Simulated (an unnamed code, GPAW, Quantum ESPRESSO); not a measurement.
**Simulated XPS, UPS and emission spectra of PtCoO2**

Wanted: projected DOS of PtCoO2, weighted into photoemission and X-ray emission spectra, at several levels of theory.

Method: DFT, PBEsol, plane-wave PAW, default files, scalar-relativistic, in the first sound run; inputs show where later runs differ, in the unnamed code, Quantum ESPRESSO 7.5 and GPAW 26.7.0.

## Step 1: The structure

It takes space group R-3m (No. 166, trigonal). Conventional cell: a = 2.825 Å, b = 2.825 Å, c = 17.818 Å, α = 90.00°, β = 90.00°, γ = 120.00°. Nearest to Pt lie 2 O at 2.00 Å. Nearest to Co lie 6 O at 1.90 Å. Nearest to O lie 3 Co at 1.90 Å and 1 Pt at 2.00 Å. Farther neighbours and most contacts between anions are not listed.

## Step 2: The base run

First the ground state, then the DOS by atom and shell, which the cross sections turn into spectra. The DOS is taken on a denser mesh than the density.

input.yaml reads:

```yaml
crystal:
  lattice:
    - [1.4122699173, 0.8153744169, 5.9393891094]
    - [-1.4122699173, 0.8153744169, 5.9393891094]
    - [0.0, -1.6307488338, 5.9393891094]
  atoms:
    - { symbol: Pt, position: [0.0, 0.0, 0.0] }
    - { symbol: Co, position: [0.5, 0.5, 0.5], spin: 2.0 }
    - { symbol: O, position: [0.11224403, 0.11224403, 0.11224403] }
    - { symbol: O, position: [0.88775597, 0.88775597, 0.88775597] }
magnetization:
  spin_polarized: true
kpoints:
  mp_grid: { grid: [14, 14, 14] }
  band_path:
    path:
      - [[0.0, 0.0, 0.0], [0.5, 0.5, 0.5], [0.820769, 0.179231, 0.5]]
      - [[0.5, -0.179231, 0.179231], [0.5, 0.0, 0.0], [0.0, 0.0, 0.0], [0.339615, -0.339615, 0.0]]
      - [[0.660385, 0.0, 0.339615], [0.5, 0.0, 0.5], [0.0, 0.0, 0.0]]
    npoints: 12
scf:
  occupations: { method: fermi_dirac, width: 0.05 }
  n_extra_bands: 12
hamiltonian:
  xc: pbesol
  pseudopotentials: { kind: paw }
output:
  forces: true
  stress: true
  dos:
    projected: true
    de: 0.05
    e_range: [-30, 12]
    nscf_kmesh: { grid: [24, 24, 24] }
  fatbands: true
  write_density: true
  write_potential: true
  elf: true
  volumetric_format: npy
```

Run with:

```sh
dft run input.yaml --threads 4 --pin off --max-ram 8192MiB --backend cpu --events-out ev --progress --plain --runs-dir out
```

Numbers of over 12 decimals in the logs are rounded to 6 here.

The log of the run:

```text
basis.fft_grid_basis auto: the FFT boxes are laid along the combinations [[1, -1, 0], [0, 1, 0], [0, -1, 1]] of the cell's own vectors, 2.825, 6.159 and 2.825 Å long. The dense box has 20×45×20 points. Along the cell's own vectors, as sized, it would have 45×45×45, 5.06 times as many. Of the 12 symmetry operations that the crystal satisfies within crystal.symmetry.tolerance (time reversal apart; of a slab, those that [...]
scf.n_extra_bands = 12 over 24 filled bands (N_el = 47.0): the run solves 36 bands
Engine: dft, aarch64-unknown-linux-gnu
Pseudopotentials: kind: paw
Pseudopotential: Pt, paw, valence charge 18, recommended cutoff 420 eV (normal), Pt.paw
Pseudopotential: Co, paw, valence charge 17, recommended cutoff 420 eV (normal), Co.paw
Pseudopotential: O, paw, valence charge 6, recommended cutoff 420 eV (normal), O.paw
Functional definition: PBEsol
  exchange = pbesol_x
  correlation = pbesol_c
Crystal: 4 atoms, lattice volume = 41.036 Å³
Basis set: ecut = 420 eV, 805 PW (Γ), FFT grids on a1−a2, a2, −a2+a3, exchange–correlation on 40×90×40 points (8 copies of the dense FFT grid, shifted against one another)
Bands: 36, of which v1, the nominal top of the filled ones, is band 24 counted from 1 (23 counted from 0)
Symmetry: 12 space group operations
Space group: R-3m (ITA 166), of the structure as read, at distance tolerance 3.4e-5 Å
Magnetic group: BNS 166.97 (UNI 1327), of the structure as read, at distance tolerance 3.4e-5 Å
k-points: 288 of 2744
Non-local potential: Pt, projectors of the file, l = 0: 3, l = 1: 2, l = 2: 2, l = 3: 1
Non-local potential: Co, projectors of the file, l = 0: 3, l = 1: 2, l = 2: 3, l = 3: 1
Non-local potential: O, projectors of the file, l = 0: 2, l = 1: 2, l = 2: 1
PAW form: soft (Blöchl's): semilocal exchange-correlation on the pseudo side does not see the compensation charge
PAW frozen core: Pt, regenerated for the run's functional, and the local potential with it (the file was generated under x = pbe(κ = 0.804, μ = 0.219515), c = pbe(β = 0.066725))
PAW frozen core: Co, regenerated for the run's functional, and the local potential with it (the file was generated under x = pbe(κ = 0.804, μ = 0.219515), c = pbe(β = 0.066725))
PAW frozen core: O, regenerated for the run's functional, and the local potential with it (the file was generated under x = pbe(κ = 0.804, μ = 0.219515), c = pbe(β = 0.066725))
PAW one-centre angular grid: Pt, 590 points (default); XC on 64 Gauss nodes
PAW one-centre angular grid: Co, 590 points (default); XC on 64 Gauss nodes
PAW one-centre angular grid: O, 110 points (default); XC on 64 Gauss nodes
Initial density: superposition of atomic densities (chi_scale 0.1, normalization cell, long waves kept (reshape's long-wave potential 0.28 eV rms))
Starting moments: Σ|m| = 2 μB on 1 of 4 sites
Initial wavefunctions: pseudopotential atomic-orbital guess
Functional: x = pbesol(κ = 0.804, μ = 0.123457), c = pbesol(β = 0.046)
SCF iter   1: F=—  HF=-18595.767082 eV  |F-HF|=—  |Δ(HF+E_count)|=         —  Δρ=1.84e-1 (↑1.06e-1 ↓1.84e-1)  dr2=5.32e0  dr2_m=6.64e0  M=0.048 μB ∫|m|=0.218 μB  β_m=0.30  ethr=3.10e-3  ⟨swp⟩=5.3  Hψ=82923  notcnv=0  defer=37
Mixer restart at iter 1: flushing history
preconditioner: auto → Kerker (q_TF=auto, 2.791 Å⁻¹)  [metal: Δε(μ)=0.002 eV  Ē_g=16.460 eV  σ=0.050 eV  W_gap=0.01  n_scr=16 (ndim 8)  ℏωp=32.3 eV  f_vac=0.000  D(μ)=0.89/eV (n_scr^D=2)]
spin=Collinear: Kerker preconditioning applied to the charge; magnetization (m = ρ↑ − ρ↓) channel mixes plain (no charge-response kernel on spin).
SCF iter   2: F=—  HF=-18596.645015 eV  |F-HF|=—  |Δ(HF+E_count)|=   8.78e-1  Δρ=1.17e-1 (↑9.24e-2 ↓1.17e-1)  dr2=1.69e0  dr2_m=3.52e0  M=0.030 μB ∫|m|=0.156 μB  β_m=0.61  ethr=3.10e-3  ⟨swp⟩=2.0  Hψ=33895  notcnv=0  defer=2701
SCF iter   3: F=—  HF=-18597.182462 eV  |F-HF|=—  |Δ(HF+E_count)|=   5.37e-1  Δρ=4.58e-2 (↑2.50e-2 ↓4.58e-2)  dr2=1.89e0  dr2_m=4.30e-2  M=0.033 μB ∫|m|=0.071 μB  β_m=0.52  ethr=3.10e-3  ⟨swp⟩=2.1  Hψ=33508  notcnv=0  defer=2686
SCF iter   4: F=—  HF=-18597.000281 eV  |F-HF|=—  |Δ(HF+E_count)|=   1.82e-1  Δρ=8.36e-3 (↑8.36e-3 ↓7.00e-3)  dr2=6.56e-2  dr2_m=6.41e-4  M=0.004 μB ∫|m|=0.021 μB  β_m=0.76  ethr=3.10e-3  ⟨swp⟩=2.1  Hψ=30236  notcnv=0  defer=2652
SCF iter   5: F=—  HF=-18597.005024 eV  |F-HF|=—  |Δ(HF+E_count)|=   4.74e-3  Δρ=5.99e-3 (↑5.99e-3 ↓5.34e-3)  dr2=2.96e-2  dr2_m=5.30e-5  M=0.001 μB ∫|m|=0.006 μB  β_m=0.88  ethr=1.40e-4  ⟨swp⟩=2.2  Hψ=36859  notcnv=0  defer=2528
SCF iter   6: F=—  HF=-18597.008402 eV  |F-HF|=—  |Δ(HF+E_count)|=   3.38e-3  Δρ=3.10e-3 (↑3.10e-3 ↓2.72e-3)  dr2=1.51e-2  dr2_m=2.04e-5  M=0.000 μB ∫|m|=0.002 μB  β_m=0.84  ethr=6.31e-5  ⟨swp⟩=2.7  Hψ=35277  notcnv=0  defer=2531
SCF iter   7: F=—  HF=-18597.006860 eV  |F-HF|=—  |Δ(HF+E_count)|=   1.54e-3  Δρ=4.88e-4 (↑4.37e-4 ↓4.88e-4)  dr2=3.57e-4  dr2_m=2.31e-5  M=0.000 μB ∫|m|=0.002 μB  β_m=0.92  ethr=3.21e-5  ⟨swp⟩=2.0  Hψ=23415  notcnv=0  defer=2531
SCF iter   8: F=—  HF=-18597.006941 eV  |F-HF|=—  |Δ(HF+E_count)|=   8.11e-5  Δρ=5.43e-4 (↑5.10e-4 ↓5.43e-4)  dr2=3.40e-4  dr2_m=1.86e-7  M=0.000 μB ∫|m|=0.000 μB  β_m=0.96  ethr=7.60e-7  ⟨swp⟩=2.5  Hψ=33458  notcnv=0  defer=2530
SCF iter   9: F=—  HF=-18597.006919 eV  |F-HF|=—  |Δ(HF+E_count)|=   2.24e-5  Δρ=1.58e-4 (↑6.03e-5 ↓1.58e-4)  dr2=1.68e-5  dr2_m=1.23e-6  M=-0.000 μB ∫|m|=0.000 μB  β_m=0.98  ethr=7.23e-7  ⟨swp⟩=2.0  Hψ=22801  notcnv=0  defer=2530
SCF iter  10: F=—  HF=-18597.006988 eV  |F-HF|=—  |Δ(HF+E_count)|=   6.88e-5  Δρ=6.85e-5 (↑3.31e-5 ↓6.85e-5)  dr2=3.52e-6  dr2_m=1.40e-7  M=-0.000 μB ∫|m|=0.000 μB  β_m=0.99  ethr=3.57e-8  ⟨swp⟩=1.0  Hψ=21004  notcnv=0  defer=2530
SCF iter  11: F=—  HF=-18597.006987 eV  |F-HF|=—  |Δ(HF+E_count)|=   3.03e-7  Δρ=1.01e-5 (↑1.01e-5 ↓7.86e-6)  dr2=1.10e-7  dr2_m=7.27e-10  M=-0.000 μB ∫|m|=0.000 μB  β_m=0.99  ethr=7.49e-9  ⟨swp⟩=1.8  Hψ=21429  notcnv=0  defer=2530
SCF iter  12: F=—  HF=-18597.006987 eV  |F-HF|=—  |Δ(HF+E_count)|=   4.62e-9  Δρ=1.31e-6 (↑1.20e-6 ↓1.31e-6)  dr2=5.34e-9  dr2_m=6.11e-11  M=-0.000 μB ∫|m|=0.000 μB  β_m=0.99  ethr=2.35e-10  ⟨swp⟩=2.0  Hψ=23047  notcnv=0  defer=2530
SCF iter  13: F=-18597.006987 eV  HF=-18597.006987 eV  |F-HF|=6.77e-9  |Δ(HF+E_count)|=  6.18e-10  Δρ=2.01e-6 (↑2.01e-6 ↓1.98e-6)  dr2=8.00e-9  dr2_m=2.84e-13  M=-0.000 μB ∫|m|=0.000 μB  ethr=1.14e-11  ⟨swp⟩=10.4  Hψ=126593  notcnv=0
SCF 1 converged in 13 iterations: F = -18597.006987 eV  dr2 = 8.00e-9
  greatest PAW one-centre occupation: 1.001 electrons in one spin orbital (limit 2), on the Co atom at site 1 (counted from 0), in its partial waves of l = 1
WARN: the starting moments were not kept: the SCF closed with an absolute magnetisation of 3.4e-7 μB, where they sum to 2 μB in size (1 site). That is at most 0.1 of that sum. Measured as dr2_m measures the in/out step, that magnetisation stands 3.1e-14 eV from none, at or under the dr2_threshold of 1.0e-7 eV: it is no larger than a step whose dr2_m would equal this threshold. The system may hold no moment; this SCF  [...]
NSCF: frozen V_eff on 87 k-points
NSCF: frozen V_eff on 1313 k-points
SCF converged after 13 iterations
Magnetization: -0.0000 μB (23.5000 up, 23.5000 down)
Absolute magnetization: 0.0000 μB (∫|ρ↑−ρ↓|, with the PAW one-centre terms)
Spin contamination: 0.0000 ħ² per cell (⟨S²⟩ above its minimum at these occupations)
Per-site moments (μB) at R_I (Å): [(-1.0269223223416883e-7, 0.824993), (-2.0608070467383775e-8, 0.782629), (5.618374582819944e-8, 0.782629), (5.6183745797527965e-8, 0.782629)]
Free energy (F): -18597.006987 eV
Harris-Foulkes:  -18597.006987 eV  (|F-HF|=6.77e-9)
Internal energy: -18596.998905 eV  (E = F + TS)
E sigma→0 (E₀):  -18597.002946 eV
Entropy (-TS):   -0.008082 eV (-2.021 meV/atom)
Fermi energy:    16.548051 eV
--- Per-component energies (eV) ---
  E_band       = -478.758290
  E_kinetic    = 1436.700784
  E_local      = -5686.987906  (includes V_loc(G=0)·N_el)
  E_nonlocal   = 757.373713
  E_hartree    = 2274.934347
  E_xc         = -561.472060
  E_vxc        = -690.982651  (∫ρ·V_xc dr)
  E_paw        = -11101.347489  (= ΣΔE_a)
  E_vpaw       = -844.740425  (= ΣTr[D̂ρ^β])
  E_aug_tail   = 0.004944  (compensation charges beyond the density's cutoff)
  E_ewald      = -5716.751213
  E_core_change = 0.545976  (= ΣΔE_core)
  E_smearing   = -0.008082  (= −TS)
  E_closure    = 0.000000  (closes the sum)
  Σ components = -18597.006987   (vs F -18597.006987, Δ=0.00e0)
--- Forces (eV/Å), atoms counted from 1 ---
  atom   1  Pt     0.00000000     0.00000000     0.00000000
  atom   2  Co     0.00000000    -0.00000000    -0.00000000
  atom   3  O      0.00000000    -0.00000000     0.02375514
  atom   4  O      0.00000000     0.00000000    -0.02375514
  max |Σ_I F_I| component: 9.25e-18 eV/Å
--- Stress (GPa, compression-positive) ---
       -3.822173       0.000000       0.000000
        0.000000      -3.822173       0.000000
        0.000000       0.000000      -5.228612
  P = ⅓ Tr σ = -4.2910 GPa (-42.910 kbar)
--- Band table (eV; the first three rows and the last of 576) ---
  k-point 0 ↑: bands = [... 20 lower, 14.5547, 14.8301, 14.8301, 14.9921, 18.3226, 18.3226, 19.1489, 21.7793, ... 8 higher]
  k-point 1 ↑: bands = [... 20 lower, 14.5717, 14.8303, 14.9518, 15.0229, 18.1977, 18.2726, 19.2367, 22.0986, ... 8 higher]
  k-point 2 ↑: bands = [... 20 lower, 14.5639, 14.8712, 15.1441, 15.2410, 17.9086, 18.1402, 19.4412, 22.9070, ... 8 higher]
  k-point 287 ↓: bands = [... 20 lower, 14.6563, 15.6543, 15.6828, 15.6828, 17.8873, 17.8873, 20.3674, 20.7791, ... 8 higher]
```

Wall time 45 s (4 threads of Arm Neoverse V2, shared host); peak memory 1.7 GiB.

Numbers from this step:

```
free energy                                    : -18597.0070 eV
energy at zero smearing                        : -18597.0029 eV
smearing term TS                               : 0.008082 eV
Fermi energy                                   : 16.55 eV
symmetry operations                            : 12
pressure                                       : -4.291 GPa
zero of energy                                 : Fermi level
share of occupied states in no projected shell : 0.0066 of the occupied states in the window
DOS at the Fermi level                         : 0.4786 states/eV/cell
```

Electronic bands along the path, in eV, zero at the Fermi level; # counts the bands kept:

| point | up #12 | up #13 | up #14 | up #15 | down #12 | down #13 | down #14 | down #15 |
| --- | --- | --- | --- | --- | --- | --- | --- | --- |
| Γ | -1.63 | -1.63 | -1.47 | 1.87 | -1.63 | -1.63 | -1.47 | 1.87 |
| halfway | -1.22 | -1.22 | -1.05 | 1.67 | -1.22 | -1.22 | -1.05 | 1.67 |
| T | -0.80 | -0.77 | -0.77 | 1.43 | -0.80 | -0.77 | -0.77 | 1.43 |
| halfway | -1.18 | -0.89 | -0.77 | 0.67 | -1.18 | -0.89 | -0.77 | 0.67 |
| H2 | -1.27 | -0.88 | 0.47 | 1.05 | -1.27 | -0.88 | 0.47 | 1.05 |
| jump to H0 | -1.27 | -0.88 | 0.47 | 1.05 | -1.27 | -0.88 | 0.47 | 1.05 |
| halfway | -1.21 | -0.80 | 0.66 | 1.06 | -1.21 | -0.80 | 0.66 | 1.06 |
| L | -0.91 | -0.04 | 1.03 | 1.25 | -0.91 | -0.04 | 1.03 | 1.25 |
| halfway | -1.57 | -1.07 | -0.85 | 1.05 | -1.57 | -1.07 | -0.85 | 1.05 |
| Γ | -1.63 | -1.63 | -1.47 | 1.87 | -1.63 | -1.63 | -1.47 | 1.87 |
| halfway | -0.98 | -0.87 | -0.80 | 1.03 | -0.98 | -0.87 | -0.80 | 1.03 |
| S0 | -1.27 | -0.86 | 0.45 | 1.08 | -1.27 | -0.86 | 0.45 | 1.08 |
| jump to S2 | -1.27 | -0.86 | 0.45 | 1.08 | -1.27 | -0.86 | 0.45 | 1.08 |
| halfway | -1.07 | -1.06 | 0.30 | 1.44 | -1.07 | -1.06 | 0.30 | 1.44 |
| F | -0.95 | -0.04 | 0.15 | 1.74 | -0.95 | -0.04 | 0.15 | 1.74 |
| halfway | -1.51 | -1.08 | -0.83 | 0.56 | -1.51 | -1.08 | -0.83 | 0.56 |
| Γ | -1.63 | -1.63 | -1.47 | 1.87 | -1.63 | -1.63 | -1.47 | 1.87 |

Of the projections kept (Pt s, Pt d, Co s, Co d, O s, O p, not projected), the largest for each band there; the rest of the weight can lie on other orbitals:

| point | up #12 | up #13 | up #14 | up #15 | down #12 | down #13 | down #14 | down #15 |
| --- | --- | --- | --- | --- | --- | --- | --- | --- |
| Γ | Pt d 0.51 | Pt d 0.51 | Co d 0.84 | Co d 0.47 | Pt d 0.51 | Pt d 0.51 | Co d 0.84 | Co d 0.47 |
| T | Co d 0.80 | Pt d 0.74 | Pt d 0.74 | Co d 0.56 | Co d 0.80 | Pt d 0.74 | Pt d 0.74 | Co d 0.56 |
| H2 | Co d 0.77 | Co d 0.85 | Co d 0.44 | Co d 0.61 | Co d 0.77 | Co d 0.85 | Co d 0.44 | Co d 0.61 |
| H0 | Co d 0.77 | Co d 0.85 | Co d 0.44 | Co d 0.61 | Co d 0.77 | Co d 0.85 | Co d 0.44 | Co d 0.61 |
| L | Co d 0.90 | Pt d 1.00 | Co d 0.64 | Pt d 0.71 | Co d 0.90 | Pt d 1.00 | Co d 0.64 | Pt d 0.71 |
| Γ | Pt d 0.51 | Pt d 0.51 | Co d 0.84 | Co d 0.47 | Pt d 0.51 | Pt d 0.51 | Co d 0.84 | Co d 0.47 |

The DOS has structure finer than the step of the table below, so its rows give means over 1 eV, whole bins alone (the curve runs from -23.1 to 11.9 eV). Peaks (eV: height): total -19.7: 7.27, -6.3: 6.23, -1.5: 7.25, -1.0: 9.65; O 2p -8.4: 2.50, -7.0: 2.07, -6.3: 3.70, -5.7: 2.16; Pt 5d -5.7: 1.74, -2.7: 2.99, -2.0: 3.43, -1.0: 1.24; Co 3d -1.8: 2.62, -1.5: 5.39, -1.0: 7.16, 1.0: 2.45; Pt 6s -20.0: 0.181, -6.3: 0.230, 4.0: 0.554, 7.6: 0.511.

* holds the states left over by the projection beside any projected weight of its own, shared among the starred shells. Table of DOS by E, zero at the Fermi level; means over each step; 7 of 9 lines; values in states/eV/cell:

| E (eV) | total | O 2p | Pt 5d | Co 3d | Pt 6s | O 2s | Co 4s |
| --- | --- | --- | --- | --- | --- | --- | --- |
| -22 | 0.0292 | 1.6e-4 | 8.5e-4 | 9.6e-5 | 0.00140 | 0.0180 | 0.00863 |
| -21 | 0.755 | 0.00703 | 0.0185 | 0.00430 | 0.0213 | 0.538 | 0.162 |
| -20 | 3.17 | 0.0161 | 0.0770 | 0.134 | 0.0648 | 2.78 | 0.0692 |
| -19 | 0.0478 | 1.1e-4 | 1.3e-4 | 0.00293 | 5.9e-5 | 0.0441 | 6.4e-5 |
| -18 | 0 | 0 | 0 | 0 | 0 | 0 | 0 |
| -17 | 0 | 0 | 0 | 0 | 0 | 0 | 0 |
| -16 | 0 | 0 | 0 | 0 | 0 | 0 | 0 |
| -15 | 0 | 0 | 0 | 0 | 0 | 0 | 0 |
| -14 | 0 | 0 | 0 | 0 | 0 | 0 | 0 |
| -13 | 0 | 0 | 0 | 0 | 0 | 0 | 0 |
| -12 | 0 | 0 | 0 | 0 | 0 | 0 | 0 |
| -11 | 0 | 0 | 0 | 0 | 0 | 0 | 0 |
| -10 | 0.0381 | 0.0236 | 0.00301 | 0.00389 | 0.00614 | 1.7e-4 | 0.00127 |
| -9 | 1.16 | 0.768 | 0.148 | 0.120 | 0.0627 | 0.00879 | 0.0505 |
| -8 | 2.37 | 1.64 | 0.286 | 0.283 | 0.0592 | 0.0220 | 0.0537 |
| -7 | 2.49 | 1.56 | 0.337 | 0.390 | 0.113 | 0.0255 | 0.0464 |
| -6 | 3.90 | 2.20 | 0.804 | 0.674 | 0.137 | 0.0238 | 0.0227 |
| -5 | 2.96 | 1.70 | 0.856 | 0.228 | 0.122 | 0.0181 | 0.00572 |
| -4 | 1.56 | 0.542 | 0.869 | 0.0769 | 0.0539 | 0.00299 | 0.00171 |
| -3 | 2.62 | 0.349 | 1.88 | 0.246 | 0.0937 | 0.00855 | 0.00889 |
| -2 | 4.03 | 0.218 | 2.20 | 1.50 | 0.0567 | 0.00904 | 0.0114 |
| -1 | 5.55 | 0.609 | 0.956 | 3.84 | 0.0686 | 0.0243 | 0.0198 |
| 0 | 1.13 | 0.112 | 0.510 | 0.375 | 0.0543 | 0.0618 | 8.6e-4 |
| 1 | 3.26 | 0.961 | 0.402 | 1.65 | 0.0743 | 0.109 | 0.00154 |
| 2 | 0.917 | 0.326 | 0.177 | 0.353 | 0.0341 | 0.00430 | 2.3e-4 |
| 3 | 0.623 | 0.135 | 0.140 | 0.0242 | 0.107 | 0.0506 | 0.0161 |
| 4 | 1.09 | 0.291 | 0.226 | 0.0533 | 0.249 | 0.0420 | 0.0116 |
| 5 | 0.227 | 0.0163 | 0.0161 | 0.00261 | 0.0336 | 0.00911 | 0.0189 |
| 6 | 0.238 | 0.0129 | 0.00715 | 0.00146 | 0.0155 | 0.0121 | 0.0374 |
| 7 | 0.363 | 0.0209 | 0.00874 | 0.00145 | 0.104 | 0.0175 | 0.0519 |
| 8 | 0.800 | 0.0441 | 0.0163 | 0.00232 | 0.259 | 0.0265 | 0.0833 |
| 9 | 0.957 | 0.0375 | 0.00676 | 0.00209 | 0.0724 | 0.0296 | 0.150 |
| 10 | 1.04 | 0.0456 | 0.00458 | 0.00208 | 0.0339 | 0.0277 | 0.198 |
| 11 | 0.861 | 0.0298 | 0.00258 | 0.00140 | 0.0173 | 0.0142 | 0.128 |

This run's widths, added to any smearing of the DOS itself: Gaussian 0.15 eV, Lorentzian 0.1 eV plus 0.08 an eV of depth. Intensity against binding energy, zero at the Fermi level; values in % of the maximum within 13 eV:

| binding energy (eV) | 21.2 eV | 150 eV | 1486.7 eV | 5414.7 eV | 5950 eV |
| --- | --- | --- | --- | --- | --- |
| -1 | 1.96 | 0.880 | 1.58 | 1.42 | 1.42 |
| 0 | 11.8 | 3.48 | 11.2 | 11.3 | 11.3 |
| 1 | 89.6 | 97.9 | 82.2 | 51.3 | 50.8 |
| 2 | 99.2 | 29.6 | 98.9 | 99.0 | 99.0 |
| 3 | 70.7 | 9.21 | 64.3 | 69.2 | 69.3 |
| 4 | 44.4 | 6.14 | 30.7 | 32.7 | 32.8 |
| 5 | 70.8 | 13.1 | 33.5 | 34.1 | 34.2 |
| 6 | 74.1 | 19.4 | 30.6 | 28.5 | 28.5 |
| 7 | 54.5 | 14.7 | 18.8 | 16.8 | 16.9 |
| 8 | 43.9 | 10.9 | 13.3 | 11.8 | 11.9 |
| 9 | 24.1 | 5.78 | 7.65 | 7.08 | 7.13 |
| 10 | 5.83 | 1.49 | 2.11 | 1.94 | 1.95 |
| 11 | 2.47 | 0.693 | 1.10 | 0.973 | 0.976 |
| 12 | - | 0.468 | 0.805 | 0.686 | 0.687 |
| 13 | - | 0.385 | 0.708 | 0.574 | 0.574 |
| 14 | - | 0.369 | 0.718 | 0.550 | 0.549 |
| 15 | - | 0.409 | 0.832 | 0.602 | 0.600 |
| 16 | - | 0.530 | 1.11 | 0.764 | 0.759 |
| 17 | - | 0.821 | 1.75 | 1.16 | 1.15 |
| 18 | - | 1.62 | 3.49 | 2.23 | 2.21 |
| 19 | - | 4.45 | 9.56 | 5.99 | 5.93 |
| 20 | - | 8.18 | 18.0 | 11.4 | 11.3 |
| 21 | - | 4.38 | 10.1 | 6.67 | 6.64 |
| 22 | - | 1.80 | 4.17 | 2.81 | 2.80 |
| 23 | - | 0.833 | 1.89 | 1.27 | 1.27 |

Maxima picked by a test of local sharpness, so broad peaks and shoulders can be missing; peaks within 0.45 eV of a curve's cut are left out. Valence peaks, by row:

| photon energy (eV) | binding energy (eV) | height (% of the maximum within 13 eV) | main shell | its share (%) |
| --- | --- | --- | --- | --- |
| 21.2 | 5.6 | 78.45 | O 2p | 56.59 |
| 21.2 | 2.7 | 85.22 | Pt 5d | 82.17 |
| 21.2 | 2 | 100 | Pt 5d | 84.27 |
| 21.2 | 0.95 | 90.87 | Pt 5d | 41.56 |
| 150 | 19.9 | 8.29 | O 2s | 86.95 |
| 150 | 6.25 | 21.45 | Co 3d | 55.81 |
| 150 | 1.45 | 64.28 | Co 3d | 95.17 |
| 150 | 1 | 100 | Co 3d | 95.2 |
| 1487 | 19.9 | 18.13 | O 2s | 89.22 |
| 1487 | 5.55 | 38.7 | Pt 5d | 85.42 |
| 1487 | 2.7 | 77.38 | Pt 5d | 94.17 |
| 1487 | 1.95 | 100 | Pt 5d | 86.41 |
| 1487 | 1 | 83.56 | Co 3d | 50.08 |
| 5415 | 19.95 | 11.49 | O 2s | 82.36 |
| 5415 | 5.55 | 39.12 | Pt 5d | 93.92 |
| 5415 | 2.7 | 82.7 | Pt 5d | 97.93 |
| 5415 | 2 | 100 | Pt 5d | 97.46 |
| 5415 | 1 | 51.91 | Pt 5d | 85.32 |
| 5950 | 19.95 | 11.39 | O 2s | 81.83 |
| 5950 | 5.55 | 39.22 | Pt 5d | 93.8 |
| 5950 | 2.7 | 82.83 | Pt 5d | 97.91 |
| 5950 | 2 | 100 | Pt 5d | 97.6 |
| 5950 | 1 | 51.33 | Pt 5d | 86.41 |

[end of part 1 of 8]

[Logs are printed without paths, hosts, clocks, repeated set-up lines and the standing remarks that a program may print on its own settings, such as how far it seeks lower states.]

[Hosts, paths, dates, database ids (printed as entryN), source tags and the programs' standing remarks are cut or masked in the printed files.]

[Maps of the electrostatic potential energy from the unnamed code leave out the sawtooth potential of an applied field or a dipole correction, so their vacuum need not be flat; work functions include it.]

[Peak lists hold at most the 14 tallest peaks of each spectrum; further lines can be left out.]
